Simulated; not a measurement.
Records of electronic-structure calculations.

## BiN: relaxing a made-up structure

The structure is cubic, space group Fm-3m (No. 225). Conventional cell: a = 5.084 Å, b = 5.084 Å, c = 5.084 Å, α = 90.00°, β = 90.00°, γ = 90.00°. Nearest to Bi lie 6 N at 2.54 Å. Nearest to N lie 6 Bi at 2.54 Å. Farther neighbours and most contacts between anions are not listed.

```
Bi N
1.0
     1.79743    1.03775    2.93516
    -1.79743    1.03775    2.93516
     0.00000   -2.07549    2.93516
Bi N
1 1
Direct
  0.50000 0.50000 0.50000
  0.00000 0.00000 0.00000
```

| Property | Result |
| --- | --- |
| method | DFT, PBEsol, plane-wave PAW, files of the set soft_1, scalar-relativistic, no spin, cell and ions relaxed at zero pressure; PAW set soft_1 (and 1 further level or step) |
| program | unnamed code |
| settings of one run | cutoff 420 eV, 8×8×8 k-mesh, Fermi-Dirac occupations, smearing width 0.05 eV, PAW set soft 1 |
| cost | 2 runs, 6.9 s in all on 4 threads of Arm Neoverse V1, shared host (the runs of this entry) |
| notes | Spin-orbit coupling is left out, which can matter for elements this heavy. |
| space group, relaxed | Fm-3m |
| conventional cell | a = 5.084, b = 5.084, c = 5.084 Å; α = 90.0°, β = 90.0°, γ = 90.0° |
| volume per atom | 16.42 Å³ (guess 22.24) |

BiN relaxes to Fm-3m with a = 5.084, b = 5.084 and c = 5.084 Å. The guessed volume was 35 % too large.

[Logs are printed without paths, hosts, clocks, repeated set-up lines and the standing remarks that a program may print on its own settings, such as how far it seeks lower states.]

[Hosts, paths, dates, database ids (printed as entryN), source tags and the programs' standing remarks are cut or masked in the printed files.]
